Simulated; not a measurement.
# Is W-Zn stack of (111) layers a stable metal?

The plan: relax W-Zn stack of (111) layers, check its phonons, and, if the lattice is stable, compute its Eliashberg function and ρ(T).

Method: DFT PBEsol, scalar-relativistic, plane waves, PAW; PAW set soft_1.

## (1) Starting point

The cell holds 2 atoms: 1 W and 1 Zn. Cell: a = 2.776 Å, b = 2.776 Å, c = 13.267 Å, α = 90.0°, β = 90.0°, γ = 120.0°. Vacuum lies along c.

## (2) Relaxation

The structure is brought to rest under this functional.

File input.yaml:

```yaml
crystal:
  lattice:
    - [2.77596, 0.0, 0.0]
    - [-1.38798, 2.40405, 0.0]
    - [0.0, 0.0, 13.26656]
  atoms:
    - { symbol: W, position: [0.0, 0.0, 0.4145762] }
    - { symbol: Zn, position: [0.33333333, 0.66666667, 0.5854238] }
  periodic: [true, true, false]
kpoints:
  mp_grid: { grid: [12, 12, 1] }
hamiltonian:
  xc: pbesol
  pseudopotentials: { kind: paw, paw: { folder: soft_1 }, xc_functional: pbe }
scf:
  occupations: { method: gaussian, width: 0.1 }
output:
  forces: true
  stress: true
  eigenvalues: true
  write_density: true
  write_potential: true
  elf: true
  volumetric_format: npy
relax:
  adjacent_minimum: "off"
  f_tol: 0.005
  max_steps: 80
  cell: { stress_2d_tol: 0.02 }
```

Command:

```console
$ dft run input.yaml --threads 4 --pin off --max-ram 20480MiB --backend cpu --events-out ev --progress --plain --runs-dir out
```

Numbers of over 12 decimals in the logs are rounded to 6 here.

What it wrote:

```text
Warning: crystal.periodic: the lattice vector that does not repeat stood 0.000° off the slab's normal, 13.267 Å along it as the deck builds it. The run solves the slab on a vector along the normal, 28.333 Å long, with every atom where it was (on the deck's vector they left 11.00 Å outside them, and the widest stretch free of ions among them is 2.27 Å). A fractional position that the run reports is one of the run's ce [...]
crystal.periodic: the lattice vector that does not repeat stood 0.000° off the slab's normal, 13.267 Å along it as the deck builds it. The run solves the slab on a vector along the normal, 28.333 Å long, with every atom where it was (on the deck's vector they left 11.00 Å outside them, and the widest stretch free of ions among them is 2.27 Å). A fractional position that the run reports is one of the run's cell, which [...]
Engine: dft, aarch64-unknown-linux-gnu
Pseudopotentials: kind: paw
Pseudopotential: W, paw, valence charge 14, recommended cutoff 420 eV (normal), soft_1/W.paw
Pseudopotential: Zn, paw, valence charge 12, recommended cutoff 420 eV (normal), soft_1/Zn.paw
Functional definition: PBEsol
  exchange = pbesol_x
  correlation = pbesol_c
Crystal: 2 atoms, lattice volume = 189.082 Å³
Basis set: ecut = 420 eV, 3707 PW (Γ), exchange–correlation on 40×40×384 points (8 copies of the dense FFT grid, shifted against one another)
Bands: 17, of which v1, the nominal top of the filled ones, is band 13 counted from 1 (12 counted from 0)
Symmetry: 6 space group operations
Space group: P3m1 (ITA 156), of the structure as read, at distance tolerance 5.7e-5 Å
k-points: 19 of 144 (time reversal used)
Non-local potential: W, projectors of the file, l = 0: 3, l = 1: 2, l = 2: 2, l = 3: 1
Non-local potential: Zn, projectors of the file, l = 0: 2, l = 1: 2, l = 2: 3, l = 3: 1
PAW form: soft (Blöchl's): semilocal exchange-correlation on the pseudo side does not see the compensation charge
PAW frozen core: W, regenerated for the run's functional, and the local potential with it (the file was generated under x = pbe(κ = 0.804, μ = 0.219515), c = pbe(β = 0.066725))
PAW frozen core: Zn, regenerated for the run's functional, and the local potential with it (the file was generated under x = pbe(κ = 0.804, μ = 0.219515), c = pbe(β = 0.066725))
PAW one-centre angular grid: W, 590 points (default); XC on 64 Gauss nodes
PAW one-centre angular grid: Zn, 590 points (default); XC on 64 Gauss nodes
Initial density: superposition of atomic densities (neutral atoms: chi_scale 0, normalization atom)
Initial wavefunctions: pseudopotential atomic-orbital guess
Functional: x = pbesol(κ = 0.804, μ = 0.123457), c = pbesol(β = 0.046)
SCF iter   1: F=—  HF=-13537.413668 eV  |F-HF|=—  |Δ(HF+E_count)|=         —  Δρ=3.51e-2  dr2=1.53e1  ethr=3.10e-3  ⟨swp⟩=14.5  Hψ=3348  notcnv=0
preconditioner: auto → LDOS  [insulator: Δε(μ)=0.214 eV  Ē_g=6.799 eV  σ=0.100 eV  W_gap=0.76  n_scr=16 (ndim 8)  ℏωp=11.5 eV  f_vac=0.757  D(μ)=0.72/eV (n_scr^D=6)  ε∞_Penn≈3.8  β→1.0]
SCF iter   2: F=—  HF=-13539.206885 eV  |F-HF|=—  |Δ(HF+E_count)|=    1.79e0  Δρ=4.58e-2  dr2=7.26e1  ethr=3.10e-3  ⟨swp⟩=5.8  Hψ=1166  notcnv=0  defer=2  recentre
SCF iter   3: F=—  HF=-13536.142388 eV  |F-HF|=—  |Δ(HF+E_count)|=    3.06e0  Δρ=9.23e-3  dr2=6.80e-1  ethr=3.10e-3  ⟨swp⟩=5.2  Hψ=1186  notcnv=0
SCF iter   4: F=—  HF=-13536.083554 eV  |F-HF|=—  |Δ(HF+E_count)|=   5.88e-2  Δρ=9.00e-3  dr2=8.72e-2  ethr=2.62e-3  ⟨swp⟩=3.1  Hψ=716  notcnv=0  defer=3
SCF iter   5: F=—  HF=-13536.052096 eV  |F-HF|=—  |Δ(HF+E_count)|=   3.15e-2  Δρ=2.60e-3  dr2=1.20e-2  ethr=3.35e-4  ⟨swp⟩=3.3  Hψ=820  notcnv=0  defer=3
SCF iter   6: F=—  HF=-13536.049953 eV  |F-HF|=—  |Δ(HF+E_count)|=   2.14e-3  Δρ=8.28e-4  dr2=3.60e-3  ethr=4.63e-5  ⟨swp⟩=3.0  Hψ=787  notcnv=0  defer=3
SCF iter   7: F=—  HF=-13536.049615 eV  |F-HF|=—  |Δ(HF+E_count)|=   3.38e-4  Δρ=1.75e-4  dr2=2.17e-4  ethr=1.39e-5  ⟨swp⟩=2.3  Hψ=449  notcnv=0  defer=3
SCF iter   8: F=—  HF=-13536.049611 eV  |F-HF|=—  |Δ(HF+E_count)|=   3.39e-6  Δρ=1.25e-4  dr2=4.96e-5  ethr=8.36e-7  ⟨swp⟩=3.5  Hψ=764  notcnv=0  defer=3
SCF iter   9: F=—  HF=-13536.049683 eV  |F-HF|=—  |Δ(HF+E_count)|=   7.19e-5  Δρ=2.50e-5  dr2=9.59e-6  ethr=1.91e-7  ⟨swp⟩=2.8  Hψ=616  notcnv=0  defer=3
SCF iter  10: F=—  HF=-13536.049683 eV  |F-HF|=—  |Δ(HF+E_count)|=   2.08e-7  Δρ=1.27e-5  dr2=3.19e-6  ethr=3.69e-8  ⟨swp⟩=2.7  Hψ=591  notcnv=0  defer=3
iter 11 did not close the SCF: its close was put off until two iterations running show no level that it waits for move by more than its bar (scf_convergence_deferred on its scf_iter line)
SCF iter  11: F=-13536.049683 eV  HF=-13536.049683 eV  |F-HF|=1.53e-8  |Δ(HF+E_count)|=   2.23e-7  Δρ=6.13e-6  dr2=6.29e-8  ethr=3.85e-10  ⟨swp⟩=21.1  Hψ=4399  notcnv=0
SCF iter  12: F=-13536.049683 eV  HF=-13536.049683 eV  |F-HF|=3.61e-9  |Δ(HF+E_count)|=   2.74e-8  Δρ=1.05e-6  dr2=4.35e-9  ethr=2.42e-10  ⟨swp⟩=12.2  Hψ=3262  notcnv=0
SCF 1 converged in 12 iterations: F = -13536.049683 eV  dr2 = 4.35e-9
  greatest PAW one-centre occupation: 0.999 electrons in one spin orbital (limit 2), on the W atom at site 0 (counted from 0), in its partial waves of l = 0
relax step   1: F+E_penalty+E_count = -13536.04968342 eV  Δ(F+E_penalty+E_count) = +0.000e0 eV  max|allowed force component| = 1.937e-1 eV/Å  Δτ_max = 0.0000 Å  P = -10.546 N/m  Ω = 189.082 Å³  fix = [c, alpha, beta]  reactions: c -0.000 N/m  (12 SCF iters, dr2 threshold 1.00e-7 eV, accepted)
Crystal: 2 atoms, lattice volume = 171.096 Å³
Basis set: ecut = 420 eV, 3425 PW (Γ), exchange–correlation on 40×40×384 points (8 copies of the dense FFT grid, shifted against one another)
Initial density: handed on by an earlier stage of this run
Initial wavefunctions: those handed on with the density
iter 1 solved again at ethr=1.02e-3 eV; its pass at ethr=3.10e-3 eV (dr2=2.66e-1 eV) is discarded
SCF iter   1: F=—  HF=-13536.300516 eV  |F-HF|=—  |Δ(HF+E_count)|=         —  Δρ=6.42e-3  dr2=2.71e-1  ethr=1.02e-3  ⟨swp⟩=1.3  Hψ=3274  notcnv=0
preconditioner: auto → LDOS  [insulator: Δε(μ)=0.121 eV  Ē_g=8.245 eV  σ=0.100 eV  W_gap=0.55  n_scr=16 (ndim 8)  ℏωp=12.0 eV  f_vac=0.755  D(μ)=2.06/eV (n_scr^D=12)  ε∞_Penn≈3.1  β→1.0]
SCF iter   2: F=—  HF=-13536.276197 eV  |F-HF|=—  |Δ(HF+E_count)|=   2.43e-2  Δρ=5.50e-3  dr2=2.93e-2  ethr=1.02e-3  ⟨swp⟩=2.8  Hψ=664  notcnv=0
SCF iter   3: F=—  HF=-13536.271661 eV  |F-HF|=—  |Δ(HF+E_count)|=   4.54e-3  Δρ=3.07e-3  dr2=1.56e-2  ethr=1.13e-4  ⟨swp⟩=3.5  Hψ=952  notcnv=0  defer=2
[...]
SCF iter   6: F=—  HF=-13536.287751 eV  |F-HF|=—  |Δ(HF+E_count)|=   3.70e-6  Δρ=1.61e-5  dr2=6.19e-7  ethr=9.06e-8  ⟨swp⟩=3.2  Hψ=652  notcnv=0
SCF iter   7: F=-13536.287752 eV  HF=-13536.287752 eV  |F-HF|=3.84e-8  |Δ(HF+E_count)|=   4.40e-7  Δρ=4.51e-6  dr2=1.20e-7  ethr=7.69e-10  ⟨swp⟩=22.8  Hψ=4479  notcnv=0
SCF 3 converged in 7 iterations: F = -13536.287752 eV  dr2 = 1.20e-7
relax step   3: F+E_penalty+E_count = -13536.28775167 eV  Δ(F+E_penalty+E_count) = -1.900e-2 eV  max|allowed force component| = 1.667e-1 eV/Å  Δτ_max = 0.0314 Å  P = -0.109 N/m  Ω = 170.947 Å³  energy of the carried Pulay correction = +1.686e-3 eV  fix = [c, alpha, beta]  reactions: c -0.000 N/m  (7 SCF iters, dr2 threshold 2.00e-7 eV, accepted)
[...]
relax step   4: F+E_penalty+E_count = -13536.29208784 eV  Δ(F+E_penalty+E_count) = -4.336e-3 eV  max|allowed force component| = 3.458e-2 eV/Å  Δτ_max = 0.0221 Å  P = +0.264 N/m  Ω = 169.785 Å³  energy of the carried Pulay correction = +1.801e-3 eV  fix = [c, alpha, beta]  reactions: c +0.000 N/m  (7 SCF iters, dr2 threshold 2.00e-7 eV, accepted)
[...]
relax step   5: F+E_penalty+E_count = -13536.29224813 eV  Δ(F+E_penalty+E_count) = -1.603e-4 eV  max|allowed force component| = 3.421e-3 eV/Å  Δτ_max = 0.0044 Å  P = -0.092 N/m  Ω = 170.062 Å³  energy of the carried Pulay correction = +1.774e-3 eV  fix = [c, alpha, beta]  reactions: c -0.000 N/m  (6 SCF iters, dr2 threshold 1.16e-7 eV, accepted)
[...]
relax step   6: F+E_penalty+E_count = -13536.29226905 eV  Δ(F+E_penalty+E_count) = -2.092e-5 eV  max|allowed force component| = 1.788e-4 eV/Å  Δτ_max = 0.0001 Å  P = -0.001 N/m  Ω = 169.960 Å³  energy of the carried Pulay correction = +1.784e-3 eV  fix = [c, alpha, beta]  reactions: c -0.000 N/m  (5 SCF iters, dr2 threshold 1.42e-8 eV, accepted)
Basis set: ecut = 420 eV, 3425 PW (Γ), exchange–correlation on 36×36×384 points (8 copies of the dense FFT grid, shifted against one another)
Initial wavefunctions: pseudopotential atomic-orbital guess (no wavefunctions were taken with the density)
iter 1 solved again at ethr=7.15e-7 eV; its pass at ethr=3.10e-3 eV (dr2=1.86e-4 eV) is discarded
SCF iter   1: F=—  HF=-13536.290567 eV  |F-HF|=—  |Δ(HF+E_count)|=         —  Δρ=1.28e-4  dr2=8.08e-6  ethr=7.15e-7  ⟨swp⟩=6.1  Hψ=4891  notcnv=0
preconditioner: auto → LDOS  [metal: Δε(μ)=0.019 eV  Ē_g=8.382 eV  σ=0.100 eV  W_gap=0.11  n_scr=16 (ndim 8)  ℏωp=12.1 eV  f_vac=0.755  D(μ)=2.70/eV (n_scr^D=14)  β→1.0]
SCF iter   2: F=—  HF=-13536.290585 eV  |F-HF|=—  |Δ(HF+E_count)|=   1.77e-5  Δρ=2.07e-4  dr2=6.57e-5  ethr=3.11e-8  ⟨swp⟩=3.9  Hψ=836  notcnv=0
SCF iter   3: F=—  HF=-13536.290579 eV  |F-HF|=—  |Δ(HF+E_count)|=   5.48e-6  Δρ=1.85e-4  dr2=3.54e-5  ethr=3.11e-8  ⟨swp⟩=4.0  Hψ=748  notcnv=0
SCF iter   4: F=—  HF=-13536.290568 eV  |F-HF|=—  |Δ(HF+E_count)|=   1.08e-5  Δρ=3.37e-5  dr2=4.01e-6  ethr=3.11e-8  ⟨swp⟩=2.8  Hψ=568  notcnv=0
SCF iter   5: F=—  HF=-13536.290567 eV  |F-HF|=—  |Δ(HF+E_count)|=   1.79e-6  Δρ=1.44e-5  dr2=8.97e-7  ethr=1.54e-8  ⟨swp⟩=2.1  Hψ=492  notcnv=0
SCF iter   6: F=—  HF=-13536.290565 eV  |F-HF|=—  |Δ(HF+E_count)|=   1.16e-6  Δρ=1.51e-6  dr2=3.21e-8  ethr=3.45e-9  ⟨swp⟩=2.7  Hψ=500  notcnv=0
SCF iter   7: F=—  HF=-13536.290565 eV  |F-HF|=—  |Δ(HF+E_count)|=   3.46e-8  Δρ=5.54e-7  dr2=1.63e-9  ethr=1.23e-10  ⟨swp⟩=3.6  Hψ=703  notcnv=0
SCF iter   8: F=—  HF=-13536.290565 eV  |F-HF|=—  |Δ(HF+E_count)|=  4.07e-10  Δρ=3.07e-7  dr2=1.60e-10  ethr=6.28e-12  ⟨swp⟩=3.5  Hψ=717  notcnv=0
SCF iter   9: F=—  HF=-13536.290565 eV  |F-HF|=—  |Δ(HF+E_count)|=   2.63e-9  Δρ=6.57e-8  dr2=2.49e-11  ethr=1.00e-12  ⟨swp⟩=3.6  Hψ=682  notcnv=0
SCF iter  10: F=—  HF=-13536.290565 eV  |F-HF|=—  |Δ(HF+E_count)|=  5.06e-10  Δρ=1.51e-8  dr2=3.10e-12  ethr=1.00e-12  ⟨swp⟩=1.3  Hψ=351  notcnv=0
SCF iter  11: F=-13536.290565 eV  HF=-13536.290565 eV  |F-HF|=3.09e-11  |Δ(HF+E_count)|=  3.64e-12  Δρ=1.93e-8  dr2=5.35e-13  ethr=1.00e-12  ⟨swp⟩=12.9  Hψ=2642  notcnv=0
SCF 7 converged in 11 iterations: F = -13536.290565 eV  dr2 = 5.35e-13
relax step   7: F+E_penalty+E_count = -13536.29056543 eV  Δ(F+E_penalty+E_count) = +1.704e-3 eV  max|allowed force component| = 1.691e-4 eV/Å  Δτ_max = 0.0000 Å  P = -0.008 N/m  Ω = 169.960 Å³  fix = [c, alpha, beta]  reactions: c -0.000 N/m  stress off target by 7.51e-3 N/m on what of the cell is left free  SCF on the basis re-selected at this cell (its energy is not comparable with the rows above)  (11 SCF iters)
basis re-selected at this cell: Δ(F+E_penalty+E_count) = +1.704e-3 eV, ΔP = -0.006 N/m vs the last step (what re-selecting the basis moved, of the pressure what is left beyond the Pulay correction that the steps carried, after the strain that the cell walked since its last selection, with what the two solves' SCF thresholds leave and, on support functions, any second-order correction that the steps lacked; it is no measure of the basis error at this ecutwfc). The dense FFT grid was sized anew with the basis: this SCF ran on 18×18×192 points, the steps before it on 20×20×192, so part of this shift can come from that change (see relax.cell in the input reference). [rest of the remark cut]
WARN: The input density's exchange-correlation potential varies sharply where the density is thin. Do not read a vacuum level from v_tot or v_xc, or from such a field of the output density. On a cell that repeats whose density bears no net charge and no dipole along the vacuum's axis use v_es (v_loc + v_h of the components); under efield.dipole_correction with no amplitude use v_es + v_field, which holds any external [...]
SCF converged after 11 iterations
Free energy (F): -13536.290565 eV
Harris-Foulkes:  -13536.290565 eV  (|F-HF|=3.09e-11)
Internal energy: -13536.277064 eV  (E = F + TS)
E sigma→0 (E₀):  -13536.283815 eV
Entropy (-TS):   -0.013502 eV (-6.751 meV/atom)
Fermi energy:    -5.262812 eV
--- Per-component energies (eV) ---
  E_band       = -609.753250
  E_kinetic    = 570.817383
  E_local      = -59765.696657  (includes V_loc(G=0)·N_el)
  E_nonlocal   = 796.058079
  E_hartree    = 29325.966687
  E_xc         = -342.872842
  E_vxc        = -281.408082  (∫ρ·V_xc dr)
  E_paw        = -10309.600746  (= ΣΔE_a)
  E_vpaw       = -581.457197  (= ΣTr[D̂ρ^β])
  E_aug_tail   = -0.000093  (compensation charges beyond the density's cutoff)
  E_ewald      = 26188.031912
  E_core_change = 1.019214  (= ΣΔE_core)
  E_smearing   = -0.013502  (= −TS)
  E_closure    = 0.000000  (closes the sum)
  Σ components = -13536.290565   (vs F -13536.290565, Δ=0.00e0)
--- Forces (eV/Å), atoms counted from 1 ---
  atom   1  W      0.00000000    -0.00000000    -0.00016883
  atom   2  Zn     0.00000000     0.00000000     0.00016935
  max |Σ_I F_I| component: 5.22e-7 eV/Å
--- 2D stress c σ (N/m, compression-positive) ---
       -0.007514      -0.000000      -0.000000
        0.000000      -0.007514       0.000000
       -0.000000       0.000000      -0.000000
  P = ½ c Tr σ = -0.0075 N/m
--- Band table (eV; the first three rows and the last of 19) ---
  k-point 0: bands = [... 9 lower, -12.1700, -11.3061, -7.4225, -5.7306, -5.5674, -5.5674, -1.3995, -1.3995]
  k-point 1: bands = [... 9 lower, -12.1793, -11.0641, -7.2164, -5.9097, -5.8133, -5.2370, -1.7279, -1.5231]
  k-point 2: bands = [... 9 lower, -12.2047, -10.3275, -6.7800, -6.4046, -6.1813, -4.2732, -1.9218, -1.8455]
  k-point 18: bands = [... 9 lower, -7.6206, -7.2240, -6.3733, -6.3637, -5.1867, -2.0606, -1.3899, -1.3150]
--- Relaxed structure (6 steps of the walk, 6 accepted, 1 SCFs on fresh bases) ---
  F+E_penalty+E_count = -13536.29056543 eV   max|allowed force component| = 1.691e-4 eV/Å   (the final SCF, on the basis selected at the relaxed cell)
  cell:  # Å, volume = 169.9600 Å³
    - [2.631848, 0, 0]
    - [-1.315924, 2.279247, 0]
    - [0, 0, 28.333119872512]
  atoms:
    - { symbol: W, position: [-2.1870836207335532e-17, 1.8503717008154228e-17, 0.192336] }
    - { symbol: Zn, position: [0.333333, 0.666667, 0.275899] }
```

Elapsed: 19 s, on 4 threads of Arm Neoverse V1, shared host; peak memory 0.48 GiB.

Relaxation path:

| step | energy less that of the first step (eV) | largest force component (eV/Å) | volume (Å³) |
| --- | --- | --- | --- |
| 1 | 0.0000 | 0.1937 | 189.08 |
| 2 | -0.2191 | 0.4560 | 171.10 |
| 3 | -0.2381 | 0.1667 | 170.95 |
| 4 | -0.2424 | 0.0346 | 169.79 |
| 5 | -0.2426 | 0.0034 | 170.06 |
| 6 | -0.2426 | 0.0002 | 169.96 |
| 7* | -0.2409 | 0.0002 | 169.96 |

Relaxation steps marked * repeat the geometry before them on a plane-wave basis chosen anew for their cell, so energy and pressure can jump there.

Forces are held to the 6 operations that the run works with; a distortion that breaks them can't arise in this run.

```
cell as run  before  after  change
      a (Å)   2.776  2.632  -5.2 %
      b (Å)   2.776  2.632  -5.2 %
```

The atoms that moved most (Å, along periodic axes as changes of fractional coordinates times the final cell, across vacuum about the mean position):

```
atom     dx     dy      dz  length
  W1  0.000  0.000  -0.051   0.051
 Zn2  0.000  0.000   0.051   0.051
```

Final coordinates:

```
W Zn
1.0
     2.63185    0.00000    0.00000
    -1.31592    2.27925    0.00000
     0.00000    0.00000   28.33312
W Zn
1 1
Direct
  0.00000 0.00000 0.19234
  0.33333 0.66667 0.27590
```

This step gave:

```yaml
metallic_on_mesh: yes
gap_on_the_k_mesh: 0 eV
```

Valence density in the ca plane at fractional y = 0.000, with atoms of W within 0.2 Å of it. It is the smooth field of the valence electrons, not physical close to the nuclei.

Values in e/Å³, 5 rows by 16 columns, each cell a mean:
```
0.0 0.0 0.0 0.0 0.7 4.7 1.1 0.2 0.2 0.0 0.0 0.0 0.0 0.0 0.0 0.0
0.0 0.0 0.0 0.0 0.2 1.2 0.4 0.4 0.3 0.0 0.0 0.0 0.0 0.0 0.0 0.0
0.0 0.0 0.0 0.0 0.2 0.5 0.3 0.5 0.4 0.0 0.0 0.0 0.0 0.0 0.0 0.0
0.0 0.0 0.0 0.0 0.3 2.3 0.6 0.3 0.2 0.0 0.0 0.0 0.0 0.0 0.0 0.0
0.0 0.0 0.0 0.0 0.9 5.4 1.4 0.2 0.2 0.0 0.0 0.0 0.0 0.0 0.0 0.0
```
Columns run along c (16.0 Å, from fractional 0.00 to 0.56 of the cell), rows up along a (2.6 Å). Atoms in or near the plane, at fractional coordinates: W at (0.19, 0.00).

Electrostatic potential energy in the ca plane at fractional y = 0.000, with atoms of W within 0.2 Å of it. With pseudopotentials it is smooth inside the atoms' cores, unlike the true potential.

Ten even steps from '0' (-48 eV) to '9' (0 eV), each cell a mean:
```
99999999999851000378888999999999999999999999
99999999999873001588878899999999999999999999
99999999999986445788756899999999999999999999
99999999999998777888634789999999999999999999
99999999999987667888645789999999999999999999
99999999999975213688877899999999999999999999
99999999999861000378888999999999999999999999
99999999999850000278988999999999999999999999
```
Columns run along c (16.0 Å, from fractional 0.00 to 0.56 of the cell; values clipped at the 3rd and 97th percentile), rows up along a (2.6 Å). Atoms in or near the plane, at fractional coordinates: W at (0.19, 0.00).

ELF in the ca plane at fractional y = 0.000, with atoms of W within 0.2 Å of it. It is the smooth field of the valence electrons, not physical close to the nuclei.

Values, 5 rows by 16 columns, each cell a mean:
```
0.00 0.00 0.03 0.15 0.29 0.57 0.39 0.36 0.37 0.29 0.06 0.00 0.00 0.00 0.00 0.00
0.00 0.00 0.04 0.23 0.29 0.40 0.28 0.21 0.22 0.26 0.06 0.00 0.00 0.00 0.00 0.00
0.00 0.00 0.04 0.28 0.41 0.32 0.32 0.18 0.19 0.25 0.06 0.00 0.00 0.00 0.00 0.00
0.00 0.00 0.04 0.20 0.25 0.53 0.29 0.25 0.26 0.27 0.06 0.00 0.00 0.00 0.00 0.00
0.00 0.00 0.03 0.14 0.33 0.46 0.44 0.42 0.42 0.30 0.06 0.00 0.00 0.00 0.00 0.00
```
Columns run along c (16.0 Å, from fractional 0.00 to 0.56 of the cell), rows up along a (2.6 Å). Atoms in or near the plane, at fractional coordinates: W at (0.19, 0.00).

The relaxation ends with a largest force component of 1.7e-4 eV/Å.

[end of part 1 of 3]

[Logs are printed without paths, hosts, clocks, repeated set-up lines and the standing remarks that a program may print on its own settings, such as how far it seeks lower states.]

[Hosts, paths, dates, database ids (printed as entryN), source tags and the programs' standing remarks are cut or masked in the printed files.]
